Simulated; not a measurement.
# Y on Ti(0001): change of the work function

Wanted: Δφ(θ) for Y/Ti(0001), starting from the top site.

Main program and level: unnamed code; plane-wave DFT, PBE, built-in PAW, in the first sound run; inputs show where later runs differ.

Most raw output is cut from this account.

## Step 1: Set-up

The cell holds 4 atoms: 4 Ti. Cell: a = 2.950 Å, b = 2.950 Å, c = 25.027 Å, α = 90.0°, β = 90.0°, γ = 60.0°. Vacuum lies along c.

## Step 2: The clean slab

The bare slab comes first, as the zero from which every change is counted. The two lowest layers are held at bulk places and the upper ones relax. The dipole correction removes the false field that a one-sided slab makes across the periodic vacuum, so each face gets a flat vacuum level of its own.

Contents of input.yaml:

```yaml
crystal:
  lattice:
    - [2.95, 0.0, 0.0]
    - [1.475, 2.5547749412, 0.0]
    - [0.0, 0.0, 25.0269]
  atoms:
    - { symbol: Ti, position: [0.6666666667, 0.6666666667, 0.3596130564] }
    - { symbol: Ti, position: [0.0, 0.0, 0.4532043521] }
    - { symbol: Ti, position: [0.6666666667, 0.6666666667, 0.5467956479] }
    - { symbol: Ti, position: [0.0, 0.0, 0.6403869436] }
kpoints:
  mp_grid: { grid: [12, 12, 1] }
hamiltonian:
  xc: pbe
scf:
  occupations: { method: fermi_dirac, width: 0.1 }
  convergence: { dr2_threshold: 1.0e-08 }
efield:
  axis: 3
  dipole_correction: true
  ramp_position: 0.97
  ramp_width: 0.06
relax:
  f_tol: 0.02
  max_steps: 60
  constraints: [{ sites: [0, 1] }]
output:
  write_potential: true
  write_density: true
  volumetric_format: npy
```

Command:

```console
$ dft run input.yaml --threads 4 --pin off --max-ram 12288MiB --backend cpu --events-out ev --progress --plain --runs-dir out
```

The job ended after 11 s (4 threads of Arm Neoverse V1, shared host; peak memory 0.51 GiB; 44 s of CPU time).

The steps of the relaxation:

| step | energy less that of the first step (eV) | largest force component (eV/Å) |
| --- | --- | --- |
| 1 | 0.0000 | 0.6136 |
| 2 | -0.0393 | 0.4318 |
| 3 | -0.0561 | 0.0119 |

The run keeps the 6 symmetry operations that it works with, so distortions that break them were not tested.

The atoms that moved most (Å):

| atom | dx | dy | dz | length |
| --- | --- | --- | --- | --- |
| Ti4 | 0.000 | 0.000 | -0.106 | 0.106 |
| Ti3 | 0.000 | 0.000 | 0.068 | 0.068 |

Numbers from this step:

```yaml
energy_at_zero_smearing: -9996.7499 eV
work_function_upper_face: 4.373 eV
work_function_lower_face: 4.423 eV
dipole_along_the_normal: 0.002104 e·Å
step_between_the_vacuum_levels: -0.05051 eV
```

Running mean over 2.342 Å of the planar mean; the ramp of the sawtooth is left out. The electron's electrostatic potential energy less the Fermi level by z:

| z (Å) | electron's electrostatic potential energy less the Fermi level (eV) |
| --- | --- |
| 3.5 | 4.42 |
| 4.0 | 4.42 |
| 4.5 | 4.42 |
| 5.0 | 4.40 |
| 5.5 | 4.36 |
| 6.0 | 4.24 |
| 6.5 | 3.89 |
| 7.0 | 2.89 |
| 7.5 | 0.393 |
| 8.0 | -3.13 |
| 8.5 | -5.88 |
| 9.0 | -6.74 |
| 9.5 | -6.71 |
| 10.0 | -6.59 |
| 10.5 | -6.56 |
| 11.0 | -6.58 |
| 11.5 | -6.56 |
| 12.0 | -6.38 |
| 12.5 | -6.24 |
| 13.0 | -6.32 |
| 13.5 | -6.57 |
| 14.0 | -6.94 |
| 14.5 | -7.53 |
| 15.0 | -7.68 |
| 15.5 | -7.32 |
| 16.0 | -6.81 |
| 16.5 | -5.57 |
| 17.0 | -2.61 |
| 17.5 | 0.849 |
| 18.0 | 3.07 |
| 18.5 | 3.92 |
| 19.0 | 4.22 |
| 19.5 | 4.32 |
| 20.0 | 4.36 |
| 20.5 | 4.37 |
| 21.0 | 4.37 |
| 21.5 | 4.37 |

The relaxation took 3 steps and lowered the energy by 0.056 eV; the largest force on the free atoms ends at 0.012 eV/Å.

The work function of the upper face is 4.37 eV.

## Step 3: Adsorbate added, k-mesh 4×4×1, coverage 0.111 ML

System of this step: Y/Ti(0001). The cell holds 37 atoms: 36 Ti and 1 Y. Its edges and angles: a = 8.850 Å, b = 8.850 Å, c = 28.596 Å, α = 90.0°, β = 90.0°, γ = 60.0°. Vacuum lies along c.

The clean slab as it ended is repeated in the plane and the adsorbate is set on one face; the cell's size fixes the coverage, and the k-mesh shrinks with it to keep the sampling density about even. Adsorbate and upper layers relax, since the dipole depends on the height.

Contents of input.yaml:

```yaml
crystal:
  lattice:
    - [8.8500000001, 0.0, 0.0]
    - [4.425, 7.6643248235, 0.0]
    - [0.0, 0.0, 28.5962786787]
  atoms:
    - { symbol: Ti, position: [0.2222222222, 0.2222222222, 0.3147262656] }
    - { symbol: Ti, position: [0.0, 0.0, 0.3966355247] }
    - { symbol: Ti, position: [0.2222222222, 0.2222222222, 0.480922849] }
    - { symbol: Ti, position: [0.0, 0.0, 0.5567605092] }
    - { symbol: Ti, position: [0.2222222222, 0.5555555556, 0.3147262656] }
    - { symbol: Ti, position: [0.0, 0.3333333333, 0.3966355247] }
    - { symbol: Ti, position: [0.2222222222, 0.5555555556, 0.480922849] }
    - { symbol: Ti, position: [0.0, 0.3333333333, 0.5567605092] }
[... 24 atom lines left out ...]
    - { symbol: Ti, position: [0.8888888889, 0.8888888889, 0.3147262656] }
    - { symbol: Ti, position: [0.6666666667, 0.6666666667, 0.3966355247] }
    - { symbol: Ti, position: [0.8888888889, 0.8888888889, 0.480922849] }
    - { symbol: Ti, position: [0.6666666667, 0.6666666667, 0.5567605092] }
    - { symbol: "Y", position: [0.0, 0.0, 0.6852737344] }
kpoints:
  mp_grid: { grid: [4, 4, 1] }
hamiltonian:
  xc: pbe
scf:
  occupations: { method: fermi_dirac, width: 0.1 }
  convergence: { dr2_threshold: 1.0e-08 }
efield:
  axis: 3
  dipole_correction: true
  ramp_position: 0.97
  ramp_width: 0.06
relax:
  f_tol: 0.02
  max_steps: 60
  constraints:
    - { sites: [0, 1, 4, 5, 8, 9, 12, 13, 16, 17, 20, 21, 24, 25, 28, 29, 32, 33] }
output:
  bader: true
  write_potential: true
  write_density: true
  volumetric_format: npy
```

The job ended after 34 min (4 threads; peak memory 8.4 GiB; 1.6 h of CPU time).

The steps of the relaxation:

| step | energy less that of the first step (eV) | largest force component (eV/Å) |
| --- | --- | --- |
| 1 | 0.0000 | 1.9582 |
| 2 | -0.4430 | 2.2320 |
| 3 | -0.9089 | 2.3895 |
| 4 | -1.4247 | 2.2982 |
| 5 | -1.8627 | 1.8719 |
| 6 | -2.2002 | 1.2017 |
| 7 | -2.4743 | 0.8834 |
| 8 | -2.5808 | 0.3370 |
| 9 | -2.5789 | 0.1309 |
| 10 | -2.5917 | 0.0490 |
| 11 | -2.5932 | 0.0046 |

Relaxation step 9 was tried and not accepted.

Forces are held to the 6 operations that the run works with; a distortion that breaks them can't arise in this run.

The atoms that moved most (Å):

| atom | dx | dy | dz | length |
| --- | --- | --- | --- | --- |
| Y37 | 0.000 | 0.000 | -1.423 | 1.423 |
| Ti4 | 0.000 | 0.000 | -0.362 | 0.362 |
| Ti35 | -0.102 | -0.059 | -0.115 | 0.164 |
| Ti11 | 0.102 | -0.059 | -0.115 | 0.164 |
| Ti27 | 0.000 | 0.118 | -0.115 | 0.164 |
| Ti8 | -0.068 | -0.079 | 0.080 | 0.131 |
| Ti32 | 0.068 | -0.079 | 0.080 | 0.131 |
| Ti28 | 0.102 | -0.020 | 0.080 | 0.131 |

The relaxed structure:

```
Ti Y
1.0
     8.85000    0.00000    0.00000
     4.42500    7.66432    0.00000
     0.00000    0.00000   28.59628
Ti Y
36 1
Direct
  0.22222 0.22222 0.31473
  0.00000 0.00000 0.39664
  0.21792 0.21792 0.48191
  0.00000 0.00000 0.54409
  0.22222 0.55556 0.31473
  0.00000 0.33333 0.39664
  0.21792 0.56416 0.48191
  0.99742 0.32308 0.55955
  0.22222 0.88889 0.31473
  0.00000 0.66667 0.39664
  0.23759 0.88121 0.47692
  0.99742 0.67950 0.55955
  0.55556 0.22222 0.31473
  0.33333 0.00000 0.39664
  0.56416 0.21792 0.48191
  0.32308 0.99742 0.55955
  0.55556 0.55556 0.31473
  0.33333 0.33333 0.39664
  0.55295 0.55295 0.48264
  0.33333 0.33333 0.55599
  0.55556 0.88889 0.31473
  0.33333 0.66667 0.39664
  0.55295 0.89410 0.48264
  0.32308 0.67950 0.55955
  0.88889 0.22222 0.31473
  0.66667 0.00000 0.39664
  0.88121 0.23759 0.47692
  0.67950 0.99742 0.55955
  0.88889 0.55556 0.31473
  0.66667 0.33333 0.39664
  0.89410 0.55295 0.48264
  0.67950 0.32308 0.55955
  0.88889 0.88889 0.31473
  0.66667 0.66667 0.39664
  0.88121 0.88121 0.47692
  0.66667 0.66667 0.55879
  0.00000 0.00000 0.63552
```

This step gave:

```yaml
energy_at_zero_smearing: -93819.8947 eV
work_function_upper_face: 3.108 eV
work_function_lower_face: 4.414 eV
dipole_along_the_normal: 0.4897 e·Å
step_between_the_vacuum_levels: -1.306 eV
```

Running mean over 2.342 Å of the planar mean; the ramp of the sawtooth is left out. Electron's electrostatic potential energy less the Fermi level against z:

| z (Å) | electron's electrostatic potential energy less the Fermi level (eV) |
| --- | --- |
| 3.5 | 4.41 |
| 4.0 | 4.41 |
| 4.5 | 4.41 |
| 5.0 | 4.39 |
| 5.5 | 4.35 |
| 6.0 | 4.23 |
| 6.5 | 3.88 |
| 7.0 | 2.90 |
| 7.5 | 0.378 |
| 8.0 | -3.13 |
| 8.5 | -5.88 |
| 9.0 | -6.73 |
| 9.5 | -6.71 |
| 10.0 | -6.59 |
| 10.5 | -6.56 |
| 11.0 | -6.58 |
| 11.5 | -6.57 |
| 12.0 | -6.43 |
| 12.5 | -6.31 |
| 13.0 | -6.36 |
| 13.5 | -6.59 |
| 14.0 | -6.92 |
| 14.5 | -7.36 |
| 15.0 | -7.42 |
| 15.5 | -7.09 |
| 16.0 | -6.69 |
| 16.5 | -5.79 |
| 17.0 | -3.54 |
| 17.5 | -0.856 |
| 18.0 | 0.931 |
| 18.5 | 1.55 |
| 19.0 | 1.95 |
| 19.5 | 2.44 |
| 20.0 | 2.84 |
| 20.5 | 3.01 |
| 21.0 | 3.07 |
| 21.5 | 3.09 |
| 22.0 | 3.10 |
| 22.5 | 3.11 |
| 23.0 | 3.11 |
| 23.5 | 3.11 |
| 24.0 | 3.11 |
| 24.5 | 3.11 |
| 25.0 | 3.11 |

The relaxation took 11 steps and lowered the energy by 2.6 eV; the largest force on the free atoms ends at 0.0046 eV/Å.

The covered face has 3.11 eV, -1.27 eV against the clean one; the bare back face has moved by -0.01 eV, a measure of how thin the slab is.

## Step 4: The covered slab, k-mesh 6×6×1, coverage 0.25 ML

System of this step: Y/Ti(0001). The cell holds 17 atoms: 16 Ti and 1 Y. Cell: a = 5.900 Å, b = 5.900 Å, c = 28.596 Å, α = 90.0°, β = 90.0°, γ = 60.0°. Vacuum lies along c.

Another coverage, to see how the dipoles act on each other as their distance changes.

Contents of input.yaml:

```yaml
crystal:
  lattice:
    - [5.9, 0.0, 0.0]
    - [2.95, 5.1095498824, 0.0]
    - [0.0, 0.0, 28.5962786787]
  atoms:
    - { symbol: Ti, position: [0.3333333333, 0.3333333333, 0.3147262656] }
    - { symbol: Ti, position: [0.0, 0.0, 0.3966355247] }
    - { symbol: Ti, position: [0.3333333333, 0.3333333333, 0.480922849] }
    - { symbol: Ti, position: [0.0, 0.0, 0.5567605092] }
    - { symbol: Ti, position: [0.3333333333, 0.8333333333, 0.3147262656] }
    - { symbol: Ti, position: [0.0, 0.5, 0.3966355247] }
    - { symbol: Ti, position: [0.3333333333, 0.8333333333, 0.480922849] }
    - { symbol: Ti, position: [0.0, 0.5, 0.5567605092] }
    - { symbol: Ti, position: [0.8333333333, 0.3333333333, 0.3147262656] }
    - { symbol: Ti, position: [0.5, 0.0, 0.3966355247] }
    - { symbol: Ti, position: [0.8333333333, 0.3333333333, 0.480922849] }
    - { symbol: Ti, position: [0.5, 0.0, 0.5567605092] }
    - { symbol: Ti, position: [0.8333333333, 0.8333333333, 0.3147262656] }
    - { symbol: Ti, position: [0.5, 0.5, 0.3966355247] }
    - { symbol: Ti, position: [0.8333333333, 0.8333333333, 0.480922849] }
    - { symbol: Ti, position: [0.5, 0.5, 0.5567605092] }
    - { symbol: "Y", position: [0.0, 0.0, 0.6852737344] }
kpoints:
  mp_grid: { grid: [6, 6, 1] }
hamiltonian:
  xc: pbe
scf:
  occupations: { method: fermi_dirac, width: 0.1 }
  convergence: { dr2_threshold: 1.0e-08 }
efield:
  axis: 3
  dipole_correction: true
  ramp_position: 0.97
  ramp_width: 0.06
relax:
  f_tol: 0.02
  max_steps: 60
  constraints: [{ sites: [0, 1, 4, 5, 8, 9, 12, 13] }]
output:
  bader: true
  dos: { projected: true, e_range: [-8, 4] }
  write_potential: true
  write_density: true
  volumetric_format: npy
  elf: true
```

Wall time 5.7 min (4 threads); peak memory 2.6 GiB; 22 min of CPU time.

The steps of the relaxation:

| step | energy less that of the first step (eV) | largest force component (eV/Å) |
| --- | --- | --- |
| 1 | 0.0000 | 1.7473 |
| 2 | -0.4335 | 2.0536 |
| 3 | -0.8812 | 2.2450 |
| 4 | -1.3833 | 2.2006 |
| 5 | -1.8158 | 1.8276 |
| 6 | -2.1476 | 1.1622 |
| 7 | -2.3654 | 0.6982 |
| 8 | -2.4427 | 0.1491 |
| 9 | -2.4480 | 0.0673 |
| 10 | -2.4493 | 0.0207 |
| 11 | -2.4494 | 0.0039 |

The run keeps the 6 symmetry operations that it works with, so distortions that break them were not tested.

The atoms that moved most (Å):

| atom | dx | dy | dz | length |
| --- | --- | --- | --- | --- |
| Y17 | 0.000 | 0.000 | -1.381 | 1.381 |
| Ti4 | 0.000 | 0.000 | -0.290 | 0.290 |
| Ti16 | 0.004 | 0.002 | 0.174 | 0.174 |
| Ti8 | -0.004 | 0.002 | 0.174 | 0.174 |
| Ti12 | 0.000 | -0.005 | 0.174 | 0.174 |
| Ti3 | 0.000 | 0.000 | 0.108 | 0.108 |
| Ti11 | 0.000 | 0.074 | -0.063 | 0.097 |
| Ti15 | -0.064 | -0.037 | -0.063 | 0.097 |

Final coordinates:

```
Ti Y
1.0
     5.90000    0.00000    0.00000
     2.95000    5.10955    0.00000
     0.00000    0.00000   28.59628
Ti Y
16 1
Direct
  0.33333 0.33333 0.31473
  0.00000 0.00000 0.39664
  0.33333 0.33333 0.48470
  0.00000 0.00000 0.54662
  0.33333 0.83333 0.31473
  0.00000 0.50000 0.39664
  0.34777 0.82612 0.47873
  0.99904 0.50048 0.56285
  0.83333 0.33333 0.31473
  0.50000 0.00000 0.39664
  0.82612 0.34777 0.47873
  0.50048 0.99904 0.56285
  0.83333 0.83333 0.31473
  0.50000 0.50000 0.39664
  0.82612 0.82612 0.47873
  0.50048 0.50048 0.56285
  0.00000 0.00000 0.63699
```

Numbers from this step:

```
energy at zero smearing        : -43836.0949 eV
work function, upper face      : 2.619 eV
work function, lower face      : 4.418 eV
dipole along the normal        : 0.2997 e·Å
step between the vacuum levels : -1.799 eV
```

Running mean over 2.342 Å of the planar mean; the ramp of the sawtooth is left out. Table of electron's electrostatic potential energy less the Fermi level by z:

| z (Å) | electron's electrostatic potential energy less the Fermi level (eV) |
| --- | --- |
| 4 | 4.42 |
| 5 | 4.40 |
| 6 | 4.23 |
| 7 | 2.90 |
| 8 | -3.13 |
| 9 | -6.73 |
| 10 | -6.59 |
| 11 | -6.58 |
| 12 | -6.46 |
| 13 | -6.39 |
| 14 | -6.87 |
| 15 | -7.03 |
| 16 | -6.52 |
| 17 | -4.63 |
| 18 | -1.50 |
| 19 | -0.344 |
| 20 | 1.80 |
| 21 | 2.49 |
| 22 | 2.60 |
| 23 | 2.62 |
| 24 | 2.62 |
| 25 | 2.62 |

The density of states has structure finer than the step of the table below, so its rows give means over 0.25 eV, whole bins alone (the curve runs from -8 to 0.81 eV). Peaks (eV: height): -1.170: 39.7, -0.870: 46.3, -0.720: 139, -0.390: 39.4, -0.270: 36.8, 0.240: 49.5, 0.780: 46.9.

The density of states by energy, zero at the Fermi level; means over each step:

| energy (eV) | density of states (states/eV a cell) |
| --- | --- |
| -6.00 | 0 |
| -5.75 | 0.147 |
| -5.50 | 1.14 |
| -5.25 | 1.16 |
| -5.00 | 1.15 |
| -4.75 | 1.75 |
| -4.50 | 3.00 |
| -4.25 | 2.40 |
| -4.00 | 2.53 |
| -3.75 | 3.60 |
| -3.50 | 4.31 |
| -3.25 | 3.31 |
| -3.00 | 5.66 |
| -2.75 | 9.60 |
| -2.50 | 5.34 |
| -2.25 | 16.0 |
| -2.00 | 16.7 |
| -1.75 | 21.3 |
| -1.50 | 18.0 |
| -1.25 | 26.0 |
| -1.00 | 22.8 |
| -0.75 | 40.2 |
| -0.50 | 22.1 |
| -0.25 | 26.9 |
| 0.00 | 30.0 |
| 0.25 | 34.0 |
| 0.50 | 32.9 |

Projected DOS per atom over height of the atomic layer and energy from the Fermi level. Layers: Ti4 Ti4 Ti4 Ti Ti3 Y from below.

Ten even steps from '_' (0.00 states/eV) to '@' (2.68 states/eV), each cell a mean:
```
@@##**++%%%%
@@++====**--
%%==--++**##
++++++++++==
**++++**++++
----==**++++
==++++==--..
::====--::..
..........__
..........__
..______..__
____________
____________
____________
____________
____________
____________
____________
____________
____________
____________
____________
```
Columns: height of the atomic layer (Å) from 9 to 18.2 (not evenly spaced); rows upwards: energy from the Fermi level (eV) from -7.96 to 0.745.

ELF in the ca plane at fractional y = 0.000, with atoms of Ti and Y within 0.2 Å of it. It is the smooth field of the valence electrons, not physical close to the nuclei.

Ten even steps from '0' (0.00) to '9' (0.83), each cell a mean:
```
67623735623667634636512798995101110000000000
23431465213333422565222589983111110000000000
21232121233111122112355335531112110000000000
31145323453122124433467411011122110000000000
21244222342112124422234531111221100000000000
12331243123211234224311233222211000000000000
45522666424544563266651123322110000000000000
78624613624788883461372012322110000000000000
67623735624666773364571022322110000000000000
23431465223322353146631133322211000000000000
21232122233111124312213432112211000000000000
31145323452122125432356421001122100000000000
21244222343112123212466322211122110000000000
12331243223212221343243368862111110000000000
45522666413555533666412699994111110000000000
78624613623678735414511896795101110000000000
```
Columns run along c (16.0 Å, from fractional 0.32 to 0.88 of the cell), rows up along a (5.9 Å). Atoms in or near the plane, at fractional coordinates: Ti at (0.40, 0.00), Ti at (0.55, 0.00), Ti at (0.40, 0.50), Ti at (0.56, 0.50), Y at (0.64, 0.00).

Electrostatic potential energy in the ca plane at fractional y = 0.000, with atoms of Ti and Y within 0.2 Å of it. With pseudopotentials it is smooth inside the atoms' cores, unlike the true potential.

Values in eV, 9 rows by 16 columns, each cell a mean:
```
  2  -9 -31  -6   3  -2 -29 -15 -19 -35  -7   4   5   6   6   6
 -6   1  -5   2  -4  -1  -4   1  -1 -11   0   4   5   6   6   6
 -7   2  -1   2  -8  -2   2   0   4   3   4   5   6   6   6   6
  1  -7 -28  -4   1   2 -14 -25   1   6   6   6   6   6   6   6
  3 -12 -35  -8   4   4 -21 -33  -1   6   6   6   6   6   6   6
 -1  -3 -19  -1  -1   1  -8 -17   3   5   5   6   6   6   6   6
 -9   3   1   3  -8  -2   2   3   4   1   3   5   5   6   6   6
 -3  -1 -13   0  -2  -1 -11  -3  -6 -20  -1   4   5   6   6   6
  3 -12 -35  -8   4  -2 -32 -19 -22 -36 -10   4   5   6   6   6
```
Columns run along c (16.0 Å, from fractional 0.32 to 0.88 of the cell; values clipped at the 3rd and 97th percentile), rows up along a (5.9 Å). Atoms in or near the plane, at fractional coordinates: Ti at (0.40, 0.00), Ti at (0.55, 0.00), Ti at (0.40, 0.50), Ti at (0.56, 0.50), Y at (0.64, 0.00).

Valence density in the ca plane at fractional y = 0.000, with atoms of Ti and Y within 0.2 Å of it. It is the smooth field of the valence electrons, not physical close to the nuclei.

Ten steps, logarithmic in the rise over the least value, from '0' (0.00 × 1e0 e/Å³) to '9' (9.78 × 1e0 e/Å³), each cell a mean:
```
22225899632222235898633577763100000000000000
22223576422222223676422466642000000000000000
33222233222223222333222233321000000000000000
43222222222233322222221111100000000000000000
43222222222233322222221110000000000000000000
32222454322222222245531100000000000000000000
22224788532222222478862100000000000000000000
22225899732222222589973100000000000000000000
22225899632222222489972100000000000000000000
22223576422222222357642100000000000000000000
33222233222233222223321110000000000000000000
43222222222233322222221111000000000000000000
43222222222233322222222222210000000000000000
32222454322222223454322345531000000000000000
22224788522222225788523577753100000000000000
22225899732222236999633677763100000000000000
```
Columns run along c (16.0 Å, from fractional 0.32 to 0.88 of the cell), rows up along a (5.9 Å). Atoms in or near the plane, at fractional coordinates: Ti at (0.40, 0.00), Ti at (0.55, 0.00), Ti at (0.40, 0.50), Ti at (0.56, 0.50), Y at (0.64, 0.00).

The relaxation took 11 steps and lowered the energy by 2.4 eV; the largest force on the free atoms ends at 0.0039 eV/Å.

By hand: a sheet of dipoles makes a step −p/(ε₀A) in the electron's potential. With e/ε₀ = 180.95 V·Å, p = 0.2997 e·Å and A = 30.15 Å², that is −180.95 × (0.2997) / 30.15 = -1.799 eV, and the two vacuum levels of the run differ by -1.799 eV.

The covered face has 2.62 eV, -1.75 eV against the clean one; the bare back face has moved by -0.01 eV, a measure of how thin the slab is.

## Step 5: Work function against coverage

This step: plane-wave DFT, PBE, built-in PAW; work function against coverage.

The runs are now put side by side.

This step gave:

| Property | Result |
| --- | --- |
| work function of the clean face | 4.373 eV |
| largest change of the work function | -1.754 eV |

Work function of the covered face against coverage:

| coverage (adsorbates/nm²) | work function of the covered face (eV) |
| --- | --- |
| 0.00 | 4.37 |
| 1.47 | 3.11 |
| 3.32 | 2.62 |

The dipole per adsorbate comes from the change of the cell's dipole. Coverage, by row:

| coverage (1/nm²) | coverage (ML) | work function (eV) | change (eV) | dipole per adsorbate, positive end outwards (debye) | mean height of the added atoms over the highest substrate atom (Å) |
| --- | --- | --- | --- | --- | --- |
| 1.474 | 0.1111 | 3.108 | -1.265 | 2.261 | 2.172 |
| 3.317 | 0.25 | 2.619 | -1.754 | 1.399 | 2.12 |

(Continued in part 2 of 2.)

[Logs are printed without paths, hosts, clocks, repeated set-up lines and the standing remarks that a program may print on its own settings, such as how far it seeks lower states.]

[Hosts, paths, dates, database ids (printed as entryN), source tags and the programs' standing remarks are cut or masked in the printed files.]

[Maps of the electrostatic potential energy from the program leave out the sawtooth potential of an applied field or a dipole correction, so their vacuum need not be flat; planar profiles and work functions include it.]

[The density of states shown here was stored with 400 of the rows of the run's finer table, so its peaks can read low, often by over a quarter, or be missed, and its means over a window can be off by a tenth or more.]
